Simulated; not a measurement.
# A GaN/AlN heterostructure: alignment and tunnelling, part 3 of 5

Aim: the band alignment of GaN/AlN and what a thin layer of the second crystal passes. The lead is GaN zinc blende(001) and the layer set into it AlN zinc blende(001), on a common net of side 3.217 Å (+0.0 % and +3.4 % against typed lattice constants near PBE's). Layer spacings come from each crystal relaxed along the normal on that net, and the joins take bond lengths estimated from both crystals. The first steps treat the bulk crystals alone. A measured valence offset exists (0.60 eV, GaN higher) and is compared at the end.

PBE DFT, plane waves, PAW files (the session's first sound run).

So far, slowest decay in the lead, at its filling level (Å⁻¹): step 6 (T(E) of the stack, stack GaN 16 / AlN 2, barrier thickness …) 0.120.

### Step 7. Transmission through the layer, stack GaN 16 / AlN 6, barrier thickness 6.4 Å

Level of this step: PBE DFT, plane waves, PAW files; ballistic transmission by layer matching, the first crystal as both leads.

System of this step: GaN (16) / AlN (6). The cell holds 22 atoms: 8 Ga, 11 N and 3 Al. Its edges and angles: a = 3.217 Å, b = 3.217 Å, c = 24.648 Å, α = 86.3°, β = 86.3°, γ = 90.0°. Regions: 0: GaN, 16 atoms (8 Ga and 8 N); 1: AlN, 6 atoms (3 Al and 3 N). The structure's axis is c.

A thicker layer on the same net, with the same lead.

Contents of input.yaml:

```yaml
crystal:
  lattice:
    - [3.217, 0.0, 0.0]
    - [0.0, 3.217, 0.0]
    - [1.6085, 1.6085, 24.5426988697]
  atoms:
    - { symbol: Ga, position: [0.0, 0.0, 0.0] }
    - { symbol: "N", position: [0.4768394, -0.0231606, 0.0463212] }
    - { symbol: Ga, position: [0.4536788, 0.4536788, 0.0926424] }
    - { symbol: "N", position: [-0.0694818, 0.4305182, 0.1389636] }
    - { symbol: Ga, position: [-0.0926424, -0.0926424, 0.1852848] }
    - { symbol: "N", position: [0.384197, -0.115803, 0.231606] }
    - { symbol: Ga, position: [0.3610364, 0.3610364, 0.2779272001] }
    - { symbol: "N", position: [-0.1621242, 0.3378758, 0.3242484001] }
    - { symbol: Ga, position: [-0.1852848, -0.1852848, 0.3705696001] }
    - { symbol: "N", position: [0.2915546, -0.2084454, 0.4168908001] }
    - { symbol: Ga, position: [0.268394, 0.268394, 0.4632120001] }
    - { symbol: "N", position: [-0.2547666001, 0.2452333999, 0.5095332001] }
    - { symbol: Ga, position: [-0.2779272001, -0.2779272001, 0.5558544001] }
    - { symbol: "N", position: [0.1989121999, -0.3010878001, 0.6021756001] }
    - { symbol: Ga, position: [0.1757515999, 0.1757515999, 0.6484968001] }
    - { symbol: "N", position: [-0.3474090001, 0.1525909999, 0.6948180001] }
    - { symbol: Al, position: [-0.3696021527, -0.3696021527, 0.7392043054] }
    - { symbol: "N", position: [0.108829169, -0.391170831, 0.7823416621] }
    - { symbol: Al, position: [0.0872604906, 0.0872604906, 0.8254790188] }
    - { symbol: "N", position: [-0.4343081877, 0.0656918123, 0.8686163755] }
    - { symbol: Al, position: [-0.4558768661, -0.4558768661, 0.9117537322] }
    - { symbol: "N", position: [0.0225544556, -0.4774455444, 0.9548910889] }
kpoints:
  mp_grid: { grid: [8, 8, 1] }
scf:
  occupations: { method: fixed }
  max_iter: 120
hamiltonian:
  xc: pbe
output:
  eigenvalues: true
  transmission:
    leads: [[7, 9]]
    kpoints: [[0.0, 0.0]]
    e_range: [-1.5, 3.5]
    de: 0.06
  write_potential: true
  write_density: true
  volumetric_format: npy
  elf: true
```

Command:

```console
dft run input.yaml --threads 4 --pin off --max-ram 16384MiB --backend cpu --events-out ev --progress --plain --runs-dir out
```

Numbers of over 12 decimals in the logs are rounded to 6 here.

What it wrote:

```text
[...]
Crystal: 22 atoms, lattice volume = 253.995 Å³
Basis set: ecut = 420 eV, 4943 PW (Γ)
Bands: 106, of which v1, the nominal top of the filled ones, is band 84 counted from 1 (83 counted from 0)
Symmetry: 1 space group operations
k-points: 34 of 64 (time reversal used)
[...]
SCF iter   1: F=—  HF=-36115.777054 eV  |F-HF|=—  |Δ(HF+E_count)|=         —  Δρ=9.72e-4  dr2=2.18e-2  ethr=1.77e-3  ⟨swp⟩=4.9  Hψ=11648  notcnv=0  defer=659
[...]
SCF iter   7: F=-36115.774696 eV  HF=-36115.774696 eV  |F-HF|=4.66e-8  |Δ(HF+E_count)|=   5.14e-7  Δρ=6.08e-6  dr2=8.24e-8  ethr=5.95e-11  ⟨swp⟩=13.2  Hψ=17617  notcnv=0
SCF 1 converged in 7 iterations: F = -36115.774696 eV  dr2 = 8.24e-8
[...]
transmission: 7 of 31 steps passed
transmission: 11 of 31 steps passed
[...]
transmission: 31 of 31 steps passed
SCF converged after 7 iterations
Free energy (F): -36115.774696 eV
[...]
Internal energy: -36115.774696 eV  (E = F + TS)
E sigma→0 (E₀):  -36115.774696 eV
Fermi energy:    8.676400 eV
[...]
--- Band table (eV; the first three rows and the last of 34) ---
  k-point 0: bands = [... 80 lower, 8.4419, 8.6148, 8.6744, 8.6764, 10.5181, 11.3817, 11.5994, 11.7545, ... 18 higher]
  k-point 1: bands = [... 80 lower, 8.4223, 8.4485, 8.5255, 8.6368, 11.3429, 11.8081, 12.0995, 12.1726, ... 18 higher]
  k-point 2: bands = [... 80 lower, 8.1289, 8.1493, 8.3366, 8.4966, 12.5182, 12.6093, 12.8641, 13.1117, ... 18 higher]
  k-point 33: bands = [... 80 lower, 6.1593, 6.1636, 6.2069, 6.2193, 11.7318, 11.8315, 12.2523, 12.5564, ... 18 higher]
--- Transmission ---
  basis      : 89 plane waves across, 31 finite elements along
  points     : 1, as listed
[...]
channels       : 0.000000e0 a spin
[...]
slowest decay  : 0.1195 /Å at (0.0000, 0.0000)
  junction   : crystal 0 to crystal 0, 9.15 to 31.42 Å
    transmission   : 0.000000e0 a spin
[...]
```

Wall time 36 s (4 threads of Arm Neoverse V1, shared host); peak memory 1.2 GiB; 2.3 min of CPU time.

This step gave:

```yaml
free_energy: -36115.7747 eV
fermi_energy: 8.676 eV
gap_on_the_k_mesh: 1.842 eV
potential_step_in_the_lower_lead: 1.5 meV
```

One spin. The transmission, mean over the listed wavevectors by energy, zero at the highest filled level on the SCF mesh:

energy (eV), transmission, mean over the listed wavevectors and a bar:
```
    -1.50       2.68 ##############################
    -1.32       2.34 ##########################
    -1.14       1.54 #################
    -0.96       0.96 ###########
    -0.84       0.74 ########
    -0.66       0.55 ######
    -0.48       0.45 #####
    -0.30       0.37 ####
    -0.12       0.29 ###
     0.00       0.17 ##
     0.06       0.05 #
     0.24       0.00 
     0.36       0.00 
     0.54       0.00 
     0.72       0.00 
     0.90       0.00 
     1.08       0.00 
     1.26       0.00 
     1.44       0.00 
     1.62       0.00 
     1.74       0.08 #
     1.92       0.17 ##
     2.10       0.24 ###
     2.28       0.31 ###
     2.46       0.36 ####
     2.64       0.41 #####
     2.76       0.43 #####
     2.82       0.42 #####
     2.94       0.71 ########
     3.12       0.65 #######
     3.30       0.70 ########
     3.48       1.38 ###############
```

Valence density in the ca plane at fractional y = 0.066, with atoms of Al and N within 0.2 Å of it. It is the smooth field of the valence electrons, not physical close to the nuclei.

Values in units of 1e0 e/Å³, 5 rows by 16 columns, each cell a mean:
```
3.9 0.2 0.1 0.3 2.1 0.5 0.1 0.2 0.6 0.4 0.1 0.2 0.9 0.5 0.1 0.2
0.7 1.0 0.1 0.1 0.4 0.4 0.2 0.2 0.4 0.3 0.1 0.2 1.0 0.7 0.1 0.1
1.1 2.3 0.3 0.1 0.2 0.9 0.7 0.2 0.1 0.2 0.3 0.4 0.4 0.2 0.1 0.2
0.8 0.9 0.2 0.1 0.2 0.8 0.6 0.2 0.1 0.2 0.6 1.0 0.3 0.1 0.1 1.2
6.9 0.2 0.1 0.2 0.9 0.4 0.2 0.2 0.3 0.2 0.3 0.4 0.3 0.1 0.1 1.0
```
Columns run along c (16.0 Å, from fractional 0.00 to 0.65 of the cell), rows up along a (3.2 Å).

Electrostatic potential energy in the ca plane at fractional y = 0.066, with atoms of Al and N within 0.2 Å of it. With pseudopotentials it is smooth inside the atoms' cores, unlike the true potential.

Values in eV, 5 rows by 16 columns, each cell a mean:
```
 -9  10  13   8 -11   0  12  12   4  -2  10  11   3   7  10   8
  2   2  11  10   0   7  11  11   7   2  10  11   0   5   9  11
  1 -10   9  11  11   1   4   6  11  11  10   0   8  11  11   7
  0   3  11  11   9   3   4   5  11  12   7 -10   4  12  12  -4
-10  10  13   9  -7   5  11  10  10   8  10   0   7  12  12  -2
```
Columns run along c (16.0 Å, from fractional 0.00 to 0.65 of the cell; values clipped at the 3rd and 97th percentile), rows up along a (3.2 Å).

ELF in the ca plane at fractional y = 0.066, with atoms of Al and N within 0.2 Å of it. It is the smooth field of the valence electrons, not physical close to the nuclei.

Ten even steps from '0' (0.02) to '9' (0.86), each cell a mean:
```
42211101368884211111236875100110158741001120
42211001478996210001379888520012699986200122
32222101378996210001478579731003797588510012
21234421247874211111368889730003796269620002
01257632223431012222236876310012799888510012
00367742121100013321012331000110279874100112
11256632222100013321002110001210003421001121
31124421235541012322112321001210001210001110
```
Columns run along c (16.0 Å, from fractional 0.35 to 1.00 of the cell), rows up along a (3.2 Å). Atoms in or near the plane, at fractional coordinates: Al at (0.83, 0.09), N at (0.87, 0.57).

At the listed wavevectors the lead's channels close after +0.06 eV and open again at +1.62 eV (grid energies). At +1.82 eV, 0.2 eV over the upper of these grid energies, the mean transmission is 0.13, and at -0.14 eV it is 0.30. In the worse lead the potential repeats within 1.5 meV, which the program lets pass.

### Step 8. T(E) of the stack, stack GaN 16 / AlN 8, barrier thickness 8.52 Å

System of this step: GaN (16) / AlN (8). The cell holds 24 atoms: 8 Ga, 12 N and 4 Al. Cell: a = 3.217 Å, b = 3.217 Å, c = 26.660 Å, α = 90.0°, β = 90.0°, γ = 90.0°. Regions: 0: GaN, 16 atoms (8 Ga and 8 N); 1: AlN, 8 atoms (4 Al and 4 N). The structure's axis is c.

A thicker layer on the same net, with the same lead.

Contents of input.yaml:

```yaml
crystal:
  lattice:
    - [3.217, 0.0, 0.0]
    - [0.0, 3.217, 0.0]
    - [0.0, 0.0, 26.6601131803]
  atoms:
    - { symbol: Ga, position: [0.0, 0.0, 0.0] }
    - { symbol: "N", position: [0.5, 0.0, 0.0426422519] }
    - { symbol: Ga, position: [0.5, 0.5, 0.0852845039] }
    - { symbol: "N", position: [0.0, 0.5, 0.1279267558] }
    - { symbol: Ga, position: [0.0, 0.0, 0.1705690078] }
    - { symbol: "N", position: [0.5, 0.0, 0.2132112597] }
    - { symbol: Ga, position: [0.5, 0.5, 0.2558535117] }
    - { symbol: "N", position: [0.0, 0.5, 0.2984957636] }
    - { symbol: Ga, position: [0.0, 0.0, 0.3411380156] }
    - { symbol: "N", position: [0.5, 0.0, 0.3837802675] }
    - { symbol: Ga, position: [0.5, 0.5, 0.4264225195] }
    - { symbol: "N", position: [0.0, 0.5, 0.4690647714] }
    - { symbol: Ga, position: [0.0, 0.0, 0.5117070233] }
    - { symbol: "N", position: [0.5, 0.0, 0.5543492753] }
    - { symbol: Ga, position: [0.5, 0.5, 0.5969915272] }
    - { symbol: "N", position: [0.0, 0.5, 0.6396337792] }
    - { symbol: Al, position: [0.0, 0.0, 0.6804948107] }
    - { symbol: "N", position: [0.5, 0.0, 0.7202060883] }
    - { symbol: Al, position: [0.5, 0.5, 0.7599173659] }
    - { symbol: "N", position: [0.0, 0.5, 0.7996286435] }
    - { symbol: Al, position: [0.0, 0.0, 0.8393399211] }
    - { symbol: "N", position: [0.5, 0.0, 0.8790511986] }
    - { symbol: Al, position: [0.5, 0.5, 0.9187624762] }
    - { symbol: "N", position: [0.0, 0.5, 0.9584737538] }
kpoints:
  mp_grid: { grid: [8, 8, 1] }
scf:
  occupations: { method: fixed }
  max_iter: 120
hamiltonian:
  xc: pbe
output:
  eigenvalues: true
  transmission:
    leads: [[7, 9]]
    kpoints: [[0.0, 0.0]]
    e_range: [-1.5, 3.5]
    de: 0.06
  write_potential: true
  write_density: true
  volumetric_format: npy
```

What it wrote:

```text
[...]
Crystal: 24 atoms, lattice volume = 275.908 Å³
Basis set: ecut = 420 eV, 5401 PW (Γ)
Bands: 112, of which v1, the nominal top of the filled ones, is band 88 counted from 1 (87 counted from 0)
Symmetry: 4 space group operations
[...]
k-points: 25 of 64
[...]
--- Transmission ---
  basis      : 89 plane waves across, 34 finite elements along
  points     : 1, as listed
[...]
crystal 0  : Ga1N1, at the sites [7, 9], period 2.2737 Å, over 18.19 Å; its Hamiltonian steps by up to 1.6 meV
[...]
channels       : 0.000000e0 a spin
[...]
slowest decay  : 0.1185 /Å at (0.0000, 0.0000)
  junction   : crystal 0 to crystal 0, 9.04 to 33.42 Å
    transmission   : 0.000000e0 a spin
[...]
[key lines of the parts left out:]
SCF converged after 7 iterations
Free energy (F): -37039.949604 eV
Fermi energy:    8.564760 eV
```

It took 30 s on 4 threads; peak memory 1.2 GiB.

One spin. Table of transmission, mean over the listed wavevectors by energy, zero at the highest filled level on the SCF mesh:

```csv
energy (eV),"transmission, mean over the listed wavevectors"
-1.50,2.35
-1.32,2.57
-1.26,2.66
-1.14,2.07
-0.96,0.806
-0.84,0.518
-0.66,0.345
-0.48,0.262
-0.30,0.204
-0.12,0.143
0.00,0.0779
0.06,0.0231
0.24,0
0.36,0
0.54,0
0.72,0
0.90,0
1.08,0
1.26,0
1.44,0
1.62,3.8e-4
1.74,0.0323
1.92,0.0745
2.10,0.116
2.28,0.161
2.46,0.215
2.64,0.282
2.70,0.313
2.82,0.342
2.94,0.410
3.12,0.516
3.30,0.628
3.36,0.663
3.48,1.60
```

At the listed wavevectors the lead's channels close after +0.06 eV and open again at +1.62 eV (grid energies). At +1.82 eV, 0.2 eV over the upper of these grid energies, the mean transmission is 0.051, and at -0.14 eV it is 0.15. In the worse lead the potential repeats within 1.6 meV, which the program lets pass.

### Step 9. T(E) of the stack, stack GaN 16 / AlN 10, barrier thickness 10.64 Å

System of this step: GaN (16) / AlN (10). The cell holds 26 atoms: 8 Ga, 13 N and 5 Al. Its edges and angles: a = 3.217 Å, b = 3.217 Å, c = 28.867 Å, α = 86.8°, β = 86.8°, γ = 90.0°. Regions: 0: GaN, 16 atoms (8 Ga and 8 N); 1: AlN, 10 atoms (5 Al and 5 N). The structure's axis is c.

A thicker layer on the same net, with the same lead.

Contents of input.yaml:

```yaml
crystal:
  lattice:
    - [3.217, 0.0, 0.0]
    - [0.0, 3.217, 0.0]
    - [1.6085, 1.6085, 28.7775274909]
  atoms:
    - { symbol: Ga, position: [0.0, 0.0, 0.0] }
    - { symbol: "N", position: [0.4802476557, -0.0197523443, 0.0395046886] }
    - { symbol: Ga, position: [0.4604953114, 0.4604953114, 0.0790093773] }
    - { symbol: "N", position: [-0.0592570329, 0.4407429671, 0.1185140659] }
    - { symbol: Ga, position: [-0.0790093773, -0.0790093773, 0.1580187545] }
    - { symbol: "N", position: [0.4012382784, -0.0987617216, 0.1975234432] }
    - { symbol: Ga, position: [0.3814859341, 0.3814859341, 0.2370281318] }
    - { symbol: "N", position: [-0.1382664102, 0.3617335898, 0.2765328204] }
    - { symbol: Ga, position: [-0.1580187545, -0.1580187545, 0.3160375091] }
    - { symbol: "N", position: [0.3222289012, -0.1777710988, 0.3555421977] }
    - { symbol: Ga, position: [0.3024765568, 0.3024765568, 0.3950468863] }
    - { symbol: "N", position: [-0.2172757875, 0.2827242125, 0.434551575] }
    - { symbol: Ga, position: [-0.2370281318, -0.2370281318, 0.4740562636] }
    - { symbol: "N", position: [0.2432195239, -0.2567804761, 0.5135609522] }
    - { symbol: Ga, position: [0.2234671796, 0.2234671796, 0.5530656408] }
    - { symbol: "N", position: [-0.2962851647, 0.2037148353, 0.5925703295] }
    - { symbol: Al, position: [-0.3152124288, -0.3152124288, 0.6304248576] }
    - { symbol: "N", position: [0.1663928853, -0.3336071147, 0.6672142293] }
    - { symbol: Al, position: [0.1479981995, 0.1479981995, 0.704003601] }
    - { symbol: "N", position: [-0.3703964863, 0.1296035137, 0.7407929727] }
    - { symbol: Al, position: [-0.3887911722, -0.3887911722, 0.7775823444] }
    - { symbol: "N", position: [0.092814142, -0.407185858, 0.8143717161] }
    - { symbol: Al, position: [0.0744194561, 0.0744194561, 0.8511610878] }
    - { symbol: "N", position: [-0.4439752297, 0.0560247703, 0.8879504595] }
    - { symbol: Al, position: [-0.4623699156, -0.4623699156, 0.9247398312] }
    - { symbol: "N", position: [0.0192353986, -0.4807646014, 0.9615292029] }
kpoints:
  mp_grid: { grid: [8, 8, 1] }
scf:
  occupations: { method: fixed }
  max_iter: 120
hamiltonian:
  xc: pbe
output:
  eigenvalues: true
  dos: { projected: true, e_range: [-5, 7], de: 0.05 }
  transmission:
    leads: [[7, 9]]
    kpoints: [[0.0, 0.0]]
    e_range: [-1.5, 3.5]
    de: 0.06
  write_potential: true
  write_density: true
  volumetric_format: npy
checkpoint:
  write: b10.run
  compress: false
  write_wavefunctions: false
```

What it wrote:

```text
[...]
Crystal: 26 atoms, lattice volume = 297.821 Å³
Basis set: ecut = 420 eV, 5837 PW (Γ)
Bands: 118, of which v1, the nominal top of the filled ones, is band 92 counted from 1 (91 counted from 0)
Symmetry: 1 space group operations
k-points: 34 of 64 (time reversal used)
[...]
k-point 33: bands = [... 88 lower, 6.0079, 6.0184, 6.0347, 6.0481, 11.3711, 11.4261, 11.9167, 12.1400, ... 22 higher]
--- Transmission ---
  basis      : 89 plane waves across, 37 finite elements along
  points     : 1, as listed
[...]
channels       : 0.000000e0 a spin
[...]
slowest decay  : 0.1185 /Å at (0.0000, 0.0000)
  junction   : crystal 0 to crystal 0, 9.04 to 35.54 Å
    transmission   : 0.000000e0 a spin
[...]
[key lines of the parts left out:]
SCF converged after 7 iterations
Free energy (F): -37964.124423 eV
Fermi energy:    8.470290 eV
```

The job ended after 51 s (4 threads; peak memory 1.5 GiB).

One spin. The transmission, mean over the listed wavevectors by energy, zero at the highest filled level on the SCF mesh:

```csv
energy (eV),"transmission, mean over the listed wavevectors"
-1.50,2.56
-1.32,2.21
-1.14,2.67
-0.96,0.787
-0.84,0.409
-0.66,0.237
-0.48,0.158
-0.30,0.109
-0.12,0.0681
0.00,0.0341
0.06,0.00974
0.24,0
0.36,0
0.54,0
0.72,0
0.90,0
1.08,0
1.26,0
1.44,0
1.62,7.0e-5
1.74,0.0114
1.92,0.0280
2.10,0.0468
2.28,0.0702
2.46,0.0999
2.64,0.0498
2.82,0.258
2.94,0.323
3.12,0.469
3.30,0.782
3.48,1.10
```

At the listed wavevectors the lead's channels close after +0.06 eV and open again at +1.62 eV (grid energies). At +1.82 eV, 0.2 eV over the upper of these grid energies, the mean transmission is 0.019, and at -0.14 eV it is 0.073. In the worse lead the potential repeats within 1.5 meV, which the program lets pass.

### Step 10. Side by side

Times are for 4 threads of Arm Neoverse V1, shared host. Results by setting:

```csv
no.,barrier thickness (Å),potential step in the lower lead (meV),time,memory (GiB)
1,2.17,1.4,23 s,1.0
2,6.4,1.5,36 s,1.2
3,8.52,1.6,30 s,1.2
4,10.64,1.5,51 s,1.5
```

The runs together. The transmission, mean over the listed wavevectors by energy, zero at the highest filled level on the SCF mesh:

```csv
energy (eV),2.17,6.4,8.52,10.64
-1.5000,2.29,2.68,2.35,2.56
-1.2600,2.23,2.08,2.66,2.25
-1.1400,2.19,1.54,2.07,2.67
-1.0200,2.16,1.11,1.09,1.33
-0.7800,2.06,0.664,0.441,0.331
-0.4800,1.87,0.450,0.262,0.158
-0.2400,1.58,0.349,0.185,0.0954
0.0000,0.827,0.169,0.0779,0.0341
0.2400,0,0,0,0
0.4800,0,0,0,0
0.7200,0,0,0,0
1.0200,0,0,0,0
1.2600,0,0,0,0
1.5000,0,0,0,0
1.7400,0.633,0.0836,0.0323,0.0114
1.9800,0.797,0.198,0.0881,0.0339
2.2200,0.849,0.285,0.146,0.0617
2.5200,0.880,0.380,0.235,0.110
2.7600,0.892,0.432,0.0280,0.238
2.8800,0.894,0.220,0.377,0.287
3.0000,0.891,0.641,0.444,0.365
3.2400,0.717,0.683,0.591,0.611
3.3600,0.980,0.726,0.663,0.618
```

### Step 11. Aligning the bands

This step: Band offsets by the line-up of averaged potentials, PBE DFT, plane waves, PAW files.

The middles of both crystals in the thickest stack are taken as bulk-like. The averaged potential there ties each bulk run's band edges to one scale.

Contents of align.yaml:

```yaml
offset:
  left: { bulk: { run: GaN.run }, window: [6.229, 10.776], period: 2.2737 }
  right: { bulk: { run: AlN.run }, window: [21.158, 24.703], period: 2.1174 }
  interface: { run: b10.run, axis: 3 }
```

Command:

```console
dft align-bands align.yaml -- --threads 4 --pin off
```

What it wrote:

```text
valence offset -0.723 eV, conduction offset +0.703 eV (right less left)
  left: levels by pbe on the potential of pbe; from 6.23 to 10.78 Å its average varies by 0.0022 eV and climbs by +0.0022; the bulk's density to 0.00 %
  right: levels by pbe on the potential of pbe; from 21.16 to 24.70 Å its average varies by 0.0022 eV and climbs by +0.0021; the bulk's density to 0.00 %
  line-up -0.0623 eV
```

It took 0.09 s on 4 threads.

Numbers from this step:

| Quantity | Value |
| --- | --- |
| valence-band offset | -0.7225 eV |
| conduction-band offset | 0.7032 eV |
| line-up of the mean potentials | -0.06234 eV |
| climb of the potential across the left window | 0.002171 eV |
| climb of the potential across the right window | 0.002116 eV |

The valence offset is -0.72 eV. Inside the windows the averaged potential varies by 0.0022 eV at most, within the program's limit of 0.03 eV. By hand: the valence edge lies +4.103 eV from the mean potential in the first crystal and +3.443 eV in the second, and the means differ by -0.062 eV across the join, so the offset is (+3.443) − (+4.103) + (-0.062) = -0.723 eV.

### Step 12. The alignment as a diagram

This step: Band alignment, PBE DFT, plane waves, PAW files.

No new run: the edges on one scale.

Band alignment, in eV, zero at the valence edge of the left side:

```csv
,conduction bottom,valence top
GaN (PBE),1.54,0.00
AlN (PBE),2.24,-0.72
```

(Continued in part 4 of 5.)

[Logs are printed without paths, hosts, clocks, repeated set-up lines and the standing remarks that a program may print on its own settings, such as how far it seeks lower states.]

[Hosts, paths, dates, database ids (printed as entryN), source tags and the programs' standing remarks are cut or masked in the printed files.]
